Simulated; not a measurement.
# A GaN/AlN heterostructure: alignment and tunnelling, part 4 of 5

Wanted: offsets, T(E) and decay with thickness for GaN/AlN. The lead is GaN zinc blende(111) and the layer set into it AlN zinc blende(111), on a common net of side 3.164 Å (-1.7 % and +1.7 % against typed lattice constants near PBE's). Layer spacings come from each crystal relaxed along the normal on that net, and the joins take bond lengths estimated from both crystals. The first steps treat the bulk crystals alone. r2SCAN has lattice constants of its own, so the true strain differs. A measured valence offset exists (0.60 eV, GaN higher) and is compared at the end.

r2SCAN DFT, plane waves, PAW files (the session's first sound run).

So far, slowest decay in the lead, at its filling level (Å⁻¹): step 6 (T(E) of the stack, stack GaN 14 / AlN 2, barrier thickness …) 0.152.

### Step 10. T(E) of the stack, stack GaN 14 / AlN 10, barrier thickness 12.54 Å

Level of this step: r2SCAN DFT, plane waves, PAW files; ballistic transmission by layer matching, the first crystal as both leads.

System of this step: GaN (14) / AlN (10). The cell holds 24 atoms: 12 N, 7 Ga and 5 Al. Cell: a = 3.164 Å, b = 3.164 Å, c = 30.734 Å, α = 90.0°, β = 90.0°, γ = 120.0°. Regions: 0: GaN, 14 atoms (7 N and 7 Ga); 1: AlN, 10 atoms (5 N and 5 Al). The structure's axis is c.

A thicker layer on the same net, with the same lead.

Input file input.yaml:

```yaml
crystal:
  lattice:
    - [3.164, 0.0, 0.0]
    - [-1.582, 2.7401043776, 0.0]
    - [0.0, 0.0, 30.7337985613]
  atoms:
    - { symbol: "N", position: [0.0, 0.0, 0.0] }
    - { symbol: Ga, position: [0.3333333333, 0.6666666667, 0.0213548224] }
    - { symbol: "N", position: [0.3333333333, 0.6666666667, 0.0846840966] }
    - { symbol: Ga, position: [0.6666666667, 0.3333333333, 0.106038919] }
    - { symbol: "N", position: [0.6666666667, 0.3333333333, 0.1693681932] }
    - { symbol: Ga, position: [0.0, 0.0, 0.1907230156] }
    - { symbol: "N", position: [0.0, 0.0, 0.2540522898] }
    - { symbol: Ga, position: [0.3333333333, 0.6666666667, 0.2754071121] }
    - { symbol: "N", position: [0.3333333333, 0.6666666667, 0.3387363864] }
    - { symbol: Ga, position: [0.6666666667, 0.3333333333, 0.3600912087] }
    - { symbol: "N", position: [0.6666666667, 0.3333333333, 0.4234204829] }
    - { symbol: Ga, position: [0.0, 0.0, 0.4447753053] }
    - { symbol: "N", position: [0.0, 0.0, 0.5081045795] }
    - { symbol: Ga, position: [0.3333333333, 0.6666666667, 0.5294594019] }
    - { symbol: "N", position: [0.3333333333, 0.6666666667, 0.5921399452] }
    - { symbol: Al, position: [0.6666666667, 0.3333333333, 0.6118757723] }
    - { symbol: "N", position: [0.6666666667, 0.3333333333, 0.67358221] }
    - { symbol: Al, position: [0.0, 0.0, 0.693318037] }
    - { symbol: "N", position: [0.0, 0.0, 0.7550244748] }
    - { symbol: Al, position: [0.3333333333, 0.6666666667, 0.7747603018] }
    - { symbol: "N", position: [0.3333333333, 0.6666666667, 0.8364667395] }
    - { symbol: Al, position: [0.6666666667, 0.3333333333, 0.8562025666] }
    - { symbol: "N", position: [0.6666666667, 0.3333333333, 0.9179090043] }
    - { symbol: Al, position: [0.0, 0.0, 0.9376448314] }
kpoints:
  mp_grid: { grid: [12, 12, 1] }
scf:
  occupations: { method: fixed }
  max_iter: 120
hamiltonian:
  xc: r2scan
output:
  eigenvalues: true
  dos: { projected: true, e_range: [-5, 7], de: 0.05 }
  transmission:
    leads: [[6, 8]]
    kpoints: [[0.0, 0.0]]
    e_range: [-1.5, 4.2]
    de: 0.07
  write_potential: true
  write_density: true
  volumetric_format: npy
checkpoint:
  write: b10.run
  compress: false
  write_wavefunctions: false
```

Launch:

```bash
$ dft run input.yaml --threads 4 --pin off --max-ram 16384MiB --backend cpu --events-out ev --progress --plain --runs-dir out
```

Numbers of over 12 decimals in the logs are rounded to 6 here.

Output:

```text
[...]
Crystal: 24 atoms, lattice volume = 266.453 Å³
Basis set: ecut = 500 eV, 6701 PW (Γ), exchange–correlation on 96×96×900 points (64 copies of the dense FFT grid, shifted against one another)
Bands: 107, of which v1, the nominal top of the filled ones, is band 83 counted from 1 (82 counted from 0)
Symmetry: 6 space group operations
[...]
k-points: 19 of 144 (time reversal used)
[...]
k-point 18: bands = [... 79 lower, 6.4831, 6.7244, 6.7317, 6.7455, 14.3905, 14.4051, 14.5032, 14.6393, ... 20 higher]
--- Transmission ---
  basis      : 85 plane waves across, 42 finite elements along
  points     : 1, as listed
[...]
channels       : 0.000000e0 a spin
[...]
slowest decay  : 0.1514 /Å at (0.0000, 0.0000)
  junction   : crystal 0 to crystal 0, 9.11 to 37.24 Å
    transmission   : 0.000000e0 a spin
[...]
[key lines of the parts left out:]
SCF converged after 8 iterations
Free energy (F): -33876.590919 eV
Fermi energy:    8.694388 eV
```

It took 31 s on 4 threads of Arm Neoverse V2, shared host; peak memory 1.6 GiB.

One spin. The transmission, mean over the listed wavevectors by energy, zero at the highest filled level on the SCF mesh:

```csv
energy (eV),"transmission, mean over the listed wavevectors"
-1.50,0.888
-1.36,0.689
-1.22,0.480
-1.01,0.257
-0.87,0.169
-0.73,0.112
-0.59,0.0738
-0.45,0.0480
-0.24,0.0218
-0.10,0.00779
-0.03,2.1e-4
0.04,0
0.18,0
0.32,0
0.46,0
0.67,0
0.81,0
0.95,0
1.09,0
1.23,0
1.44,0
1.58,0
1.72,0
1.86,0
2.00,0
2.21,0
2.35,0.00529
2.49,0.0108
2.63,0.0177
2.77,0.0276
2.91,0.0429
3.12,0.0859
3.26,0.140
3.40,0.231
3.54,0.379
3.68,0.593
3.89,0.918
4.03,0.998
4.17,0.963
```

At the listed wavevectors the lead's channels close after -0.03 eV and open again at +2.28 eV (grid energies). At +2.48 eV, 0.2 eV over the upper of these grid energies, the mean transmission is 0.010, and at -0.23 eV it is 0.021. In the worse lead the potential repeats within 41 meV, which the program flags as too much for a lead, so a field runs through the lead, as a polar stacking gives, or the lead is short.

### Step 11. Side by side

Times are for 4 threads of Arm Neoverse V2, shared host. Results by setting:

```csv
no.,barrier thickness (Å),potential step in the lower lead (meV),time,memory (GiB)
1,2.52,11.3,35 s,1.3
2,5.03,21.9,18 s,1.2
3,7.53,29.9,45 s,1.6
4,10.03,36.3,56 s,1.8
5,12.54,41.4,31 s,1.6
```

The runs together. Table of transmission, mean over the listed wavevectors by energy, zero at the highest filled level on the SCF mesh:

```csv
energy (eV),2.52,5.03,7.53,10.03,12.54
-1.50,0.849,0.675,0.624,0.703,0.888
-1.29,0.848,0.646,0.536,0.517,0.581
-1.08,0.846,0.618,0.457,0.365,0.318
-0.80,1.05,0.587,0.363,0.224,0.137
-0.66,1.10,0.560,0.317,0.173,0.0908
-0.59,1.10,0.542,0.294,0.150,0.0738
-0.38,1.01,0.467,0.219,0.0934,0.0380
-0.17,0.809,0.319,0.120,0.0425,0.0147
-0.03,0.293,0.0612,0.0133,0.00244,2.1e-4
0.11,0,0,0,0,0
0.32,0,0,0,0,0
0.53,0,0,0,0,0
0.74,0,0,0,0,0
1.02,0,0,0,0,0
1.23,0,0,0,0,0
1.44,0,0,0,0,0
1.65,0,0,0,0,0
1.93,0,0,0,0,0
2.14,0,0,0,0,0
2.35,0.520,0.161,0.0511,0.0164,0.00529
2.56,0.735,0.328,0.120,0.0415,0.0140
2.84,0.821,0.459,0.208,0.0859,0.0344
3.05,0.855,0.534,0.283,0.140,0.0678
3.26,0.877,0.599,0.371,0.226,0.140
3.47,0.894,0.654,0.467,0.356,0.297
3.75,0.908,0.712,0.602,0.601,0.713
3.96,0.914,0.745,0.700,0.804,0.976
4.17,0.916,0.768,0.791,0.955,0.963
```

### Step 12. Aligning the bands

This step: Band offsets by the line-up of averaged potentials, r2SCAN DFT, plane waves, PAW files.

The middles of both crystals in the thickest stack are taken as bulk-like. The averaged potential there ties each bulk run's band edges to one scale.

Input file align.yaml:

```yaml
offset:
  left: { bulk: { run: GaN.run }, window: [5.846, 11.051], period: 2.6027 }
  right: { bulk: { run: AlN.run }, window: [21.751, 25.93], period: 2.503 }
  interface: { run: b10.run, axis: 3 }
```

Launch:

```bash
$ dft align-bands align.yaml -- --threads 4 --pin off
```

Output:

```text
valence offset -0.937 eV, conduction offset +0.587 eV (right less left)
  left: levels by r2scan on the potential of r2scan; from 5.85 to 11.05 Å its average varies by 0.0824 eV and climbs by -0.0824; the bulk's density to 0.00 %
  right: levels by r2scan on the potential of r2scan; from 21.75 to 25.93 Å its average varies by 0.1038 eV and climbs by +0.1038; the bulk's density to 0.00 %
  line-up +0.0984 eV
  of the cell's run: the potential's macroscopic average varies by 0.0824 eV from 5.846 to 11.051 Å, more than 0.03 eV: the crystal is too thin there to have an interior, or the window reaches out of it, or the period is not the layers'; the potential's macroscopic average varies by 0.1038 eV from 21.751 to 25.930 Å, more than 0.03 eV: the crystal is too thin there to have an interior, or the window reaches out of it, or the period is not the layers'
```

Run time: 0.07 s. Hardware: 4 threads.

Numbers from this step:

```yaml
valence_band_offset: -0.9374 eV
conduction_band_offset: 0.5872 eV
line_up_of_the_mean_potentials: 0.09839 eV
climb_of_the_potential_across_the_left_window: -0.08243 eV
climb_of_the_potential_across_the_right_window: 0.1038 eV
```

The valence offset is -0.94 eV. The program warns that the averaged potential varies by up to 0.10 eV inside a window, over its limit of 0.03 eV, so these middles are not quite bulk-like. The climbs have opposite signs, a built-in field, so the offset depends on where the windows lie. By hand: the valence edge lies +4.256 eV from the mean potential in the first crystal and +3.220 eV in the second, and the means differ by +0.098 eV across the join, so the offset is (+3.220) − (+4.256) + (+0.098) = -0.937 eV.

### Step 13. The alignment as a diagram

This step: Band alignment, r2SCAN DFT, plane waves, PAW files.

No new run: the edges on one scale.

Band alignment, in eV, zero at the valence edge of the left side:

```csv
,conduction bottom,valence top
GaN (r2SCAN),2.20,0.00
AlN (r2SCAN),2.79,-0.94
```

### Step 14. Relaxing the interfaces

This step: r2SCAN DFT, plane waves, PAW files.

The stack is relaxed at a fixed cell, since the spacings at the joins were only estimated. The total length stays as laid. The atoms in the middle of the lead are held.

Edit input.yaml of step 10 so:

```diff
@@ -38,15 +38,7 @@
 output:
-  eigenvalues: true
-  dos: { projected: true, e_range: [-5, 7], de: 0.05 }
-  transmission:
-    leads: [[6, 8]]
-    kpoints: [[0.0, 0.0]]
-    e_range: [-1.5, 4.2]
-    de: 0.07
-  write_potential: true
-  write_density: true
-  volumetric_format: npy
-checkpoint:
-  write: b10.run
-  compress: false
-  write_wavefunctions: false
+  eigenvalues: false
+  forces: true
+relax:
+  f_tol: 0.03
+  max_steps: 40
+  constraints: [{ sites: [2, 3, 4, 5, 6, 7, 8, 9, 10, 11] }]
```

Launch:

```bash
$ dft run input.yaml --threads 4 --pin off --max-ram 16384MiB --backend cpu --events-out ev --progress --plain --runs-dir out
```

Output:

```text
settings of this run that can trade accuracy for cost: output.eigenvalues: false. Do not mix this run's numbers with those of runs without the same settings; the input reference describes each key
[...]
Crystal: 24 atoms, lattice volume = 266.453 Å³
Basis set: ecut = 500 eV, 6701 PW (Γ), exchange–correlation on 96×96×900 points (64 copies of the dense FFT grid, shifted against one another)
Bands: 107, of which v1, the nominal top of the filled ones, is band 83 counted from 1 (82 counted from 0)
Symmetry: 6 space group operations
[...]
k-points: 19 of 144 (time reversal used)
[...]
SCF iter   1: F=—  HF=-33876.044297 eV  |F-HF|=—  |Δ(HF+E_count)|=         —  Δρ=1.05e-2  dr2=1.91e-1  dr2_τ=1.38e0  ethr=1.77e-3  ⟨swp⟩=4.6  Hψ=6939  notcnv=0  defer=398
[...]
SCF iter   6: F=-33876.590916 eV  HF=-33876.590919 eV  |F-HF|=3.21e-6  |Δ(HF+E_count)|=   1.91e-5  Δρ=4.27e-5  dr2=5.78e-6  dr2_τ=6.54e-7  ethr=1.36e-8  ⟨swp⟩=4.0  Hψ=5982  notcnv=0
SCF 1 converged in 6 iterations: F = -33876.590916 eV  dr2 = 5.78e-6
[...]
relax step   1: F+E_penalty+E_count = -33876.59091599 eV  Δ(F+E_penalty+E_count) = +0.000e0 eV  max|allowed force component| = 6.192e-1 eV/Å  Δτ_max = 0.0000 Å  (6 SCF iters, dr2 threshold 2.25e-5 eV, accepted)
[...]
SCF iter   4: F=-33876.604295 eV  HF=-33876.604299 eV  |F-HF|=3.50e-6  |Δ(HF+E_count)|=   4.79e-6  Δρ=7.42e-5  dr2=1.08e-5  dr2_τ=1.14e-6  ethr=1.44e-8  ⟨swp⟩=4.1  Hψ=6694  notcnv=0
SCF 2 converged in 4 iterations: F = -33876.604295 eV  dr2 = 1.08e-5
relax step   2: F+E_penalty+E_count = -33876.60429509 eV  Δ(F+E_penalty+E_count) = -1.338e-2 eV  max|allowed force component| = 2.773e-1 eV/Å  Δτ_max = 0.0209 Å  (4 SCF iters, dr2 threshold 2.40e-5 eV, accepted)
SCF iter   1: F=—  HF=-33876.609287 eV  |F-HF|=—  |Δ(HF+E_count)|=         —  Δρ=1.14e-3  dr2=4.38e-3  dr2_τ=1.55e-2  ethr=2.46e-5  ⟨swp⟩=3.5  Hψ=3912  notcnv=0  defer=342
[...]
SCF iter   5: F=-33876.608313 eV  HF=-33876.608313 eV  |F-HF|=3.61e-7  |Δ(HF+E_count)|=   2.34e-6  Δρ=2.07e-5  dr2=1.03e-6  dr2_τ=7.02e-8  ethr=2.90e-9  ⟨swp⟩=4.0  Hψ=6630  notcnv=0
SCF 3 converged in 5 iterations: F = -33876.608313 eV  dr2 = 1.03e-6
[...]
relax step   3: F+E_penalty+E_count = -33876.60831299 eV  Δ(F+E_penalty+E_count) = -4.018e-3 eV  max|allowed force component| = 2.170e-2 eV/Å  Δτ_max = 0.0154 Å  (5 SCF iters, dr2 threshold 4.81e-6 eV, accepted)
[...]
SCF iter   4: F=-33876.608314 eV  HF=-33876.608314 eV  |F-HF|=3.64e-11  |Δ(HF+E_count)|=   7.76e-8  Δρ=8.02e-7  dr2=1.74e-9  dr2_τ=1.76e-10  ethr=6.02e-11  ⟨swp⟩=4.0  Hψ=5759  notcnv=0
SCF 4 converged in 4 iterations: F = -33876.608314 eV  dr2 = 1.74e-9
relax step   4: F+E_penalty+E_count = -33876.60831360 eV  Δ(F+E_penalty+E_count) = -6.090e-7 eV  max|allowed force component| = 2.180e-2 eV/Å  Δτ_max = 0.0000 Å  (4 SCF iters, accepted)
[...]
SCF iter   2: F=-33876.608314 eV  HF=-33876.608314 eV  |F-HF|=2.33e-10  |Δ(HF+E_count)|=  1.96e-10  Δρ=4.59e-7  dr2=6.04e-10  dr2_τ=2.05e-11  ethr=1.04e-12  ⟨swp⟩=2.4  Hψ=3695  notcnv=0
SCF 5 converged in 2 iterations: F = -33876.608314 eV  dr2 = 6.04e-10
SCF converged after 2 iterations
Free energy (F): -33876.608314 eV
[...]
Internal energy: -33876.608314 eV  (E = F + TS)
E sigma→0 (E₀):  -33876.608314 eV
Fermi energy:    8.596521 eV
[...]
--- Forces (eV/Å), atoms counted from 1 ---
  atom   1  N      0.00000000    -0.00000000     0.00761437
  atom   2  Ga    -0.00000000     0.00000000     0.00241966
  atom   3  N      0.00000000    -0.00000000     0.02142251
  atom   4  Ga     0.00000000     0.00000000    -0.04015919
  atom   5  N      0.00000000    -0.00000000     0.03247686
  atom   6  Ga     0.00000000     0.00000000    -0.03340984
  atom   7  N      0.00000000    -0.00000000     0.03383774
  atom   8  Ga     0.00000000     0.00000000    -0.03393231
  atom   9  N      0.00000000    -0.00000000     0.03413457
  atom  10  Ga     0.00000000     0.00000000    -0.03410188
  atom  11  N      0.00000000    -0.00000000     0.03577649
  atom  12  Ga     0.00000000     0.00000000    -0.02907916
  atom  13  N      0.00000000    -0.00000000    -0.00128802
  atom  14  Ga     0.00000000     0.00000000     0.00764562
  atom  15  N      0.00000000    -0.00000000     0.01141693
  atom  16  Al     0.00000000     0.00000000    -0.00648481
  atom  17  N      0.00000000    -0.00000000    -0.00286773
  atom  18  Al     0.00000000     0.00000000    -0.00076483
  atom  19  N      0.00000000    -0.00000000    -0.00892847
  atom  20  Al     0.00000000     0.00000000     0.01083854
  atom  21  N      0.00000000    -0.00000000    -0.00441115
  atom  22  Al     0.00000000     0.00000000     0.01522877
  atom  23  N     -0.00000000    -0.00000000     0.00507700
  atom  24  Al     0.00000000     0.00000000    -0.02180063
  max |Σ_I F_I| component: 6.61e-4 eV/Å
--- Relaxed structure (4 steps of the walk, 4 accepted, 0 SCFs on fresh bases) ---
  F+E_penalty+E_count = -33876.60831360 eV   max|allowed force component| = 2.180e-2 eV/Å
  atoms:
    - { symbol: N, position: [-2.424824222359276e-19, 0, -0.000337273] }
    - { symbol: Ga, position: [0.333333, 0.666667, 0.021368] }
    - { symbol: N, position: [0.333333, 0.666667, 0.0846840966] }
    - { symbol: Ga, position: [0.666667, 0.333333, 0.106039] }
    - { symbol: N, position: [0.666667, 0.333333, 0.1693681932] }
    - { symbol: Ga, position: [0.0, 0.0, 0.190723] }
    - { symbol: N, position: [0.0, 0.0, 0.2540522898] }
    - { symbol: Ga, position: [0.333333, 0.666667, 0.2754071121] }
    - { symbol: N, position: [0.333333, 0.666667, 0.3387363864] }
    - { symbol: Ga, position: [0.666667, 0.333333, 0.360091] }
    - { symbol: N, position: [0.666667, 0.333333, 0.4234204829] }
    - { symbol: Ga, position: [0.0, 0.0, 0.444775] }
    - { symbol: N, position: [0, 0, 0.508113] }
    - { symbol: Ga, position: [0.333333, 0.666667, 0.529562] }
    - { symbol: N, position: [0.333333, 0.666667, 0.593322] }
    - { symbol: Al, position: [0.666667, 0.333333, 0.612620] }
    - { symbol: N, position: [0.666667, 0.333333, 0.674283] }
    - { symbol: Al, position: [5.701110656898321e-19, 0, 0.694111] }
    - { symbol: N, position: [5.166263958228353e-19, 0, 0.755743] }
    - { symbol: Al, position: [0.333333, 0.666667, 0.775551] }
    - { symbol: N, position: [0.333333, 0.666667, 0.837184] }
    - { symbol: Al, position: [0.666667, 0.333333, 0.857010] }
    - { symbol: N, position: [0.666667, 0.333333, 0.918671] }
    - { symbol: Al, position: [5.24754213284192e-19, 0, 0.938375] }
[...]
```

Elapsed: 59 s, on 4 threads; peak memory 1.5 GiB; 3.9 min of CPU time.

Step by step:

```csv
step,energy less that of the first step (eV),largest force component (eV/Å)
1,0.0000,0.6192
2,-0.0134,0.2773
3,-0.0174,0.0217
4,-0.0174,0.0218
```

Forces are held to the 6 operations that the run works with; a distortion that breaks them can't arise in this run.

The atoms that moved most (Å):

```csv
atom,dx,dy,dz,length
N15,0.000,0.000,0.036,0.036
Al22,0.000,0.000,0.025,0.025
Al18,0.000,0.000,0.024,0.024
Al20,0.000,0.000,0.024,0.024
N23,0.000,0.000,0.023,0.023
Al16,0.000,0.000,0.023,0.023
Al24,0.000,0.000,0.022,0.022
N19,0.000,0.000,0.022,0.022
```

The relaxed structure:

```xyz
24
Lattice="3.1640 0.0000 0.0000 -1.5820 2.7401 0.0000 0.0000 0.0000 30.7338" Properties=species:S:1:pos:R:3 pbc="T T T"
N     0.0000    0.0000   -0.0104
Ga    0.0000    1.8267    0.6567
N     0.0000    1.8267    2.6027
Ga    1.5820    0.9134    3.2590
N     1.5820    0.9134    5.2053
Ga    0.0000    0.0000    5.8616
N     0.0000    0.0000    7.8080
Ga    0.0000    1.8267    8.4643
N     0.0000    1.8267   10.4107
Ga    1.5820    0.9134   11.0670
N     1.5820    0.9134   13.0133
Ga    0.0000    0.0000   13.6696
N     0.0000    0.0000   15.6162
Ga    0.0000    1.8267   16.2754
N     0.0000    1.8267   18.2350
Al    1.5820    0.9134   18.8281
N     1.5820    0.9134   20.7233
Al    0.0000    0.0000   21.3327
N     0.0000    0.0000   23.2269
Al    0.0000    1.8267   23.8356
N     0.0000    1.8267   25.7298
Al    1.5820    0.9134   26.3392
N     1.5820    0.9134   28.2342
Al    0.0000    0.0000   28.8398
```

Numbers from this step:

| Item | Value |
| --- | --- |
| free energy | -33876.6083 eV |
| Fermi energy | 8.597 eV |

The largest force component on a free atom ends at 0.022 eV/Å.

(Continued in part 5 of 5.)

[Logs are printed without paths, hosts, clocks, repeated set-up lines and the standing remarks that a program may print on its own settings, such as how far it seeks lower states.]

[Hosts, paths, dates, database ids (printed as entryN), source tags and the programs' standing remarks are cut or masked in the printed files.]
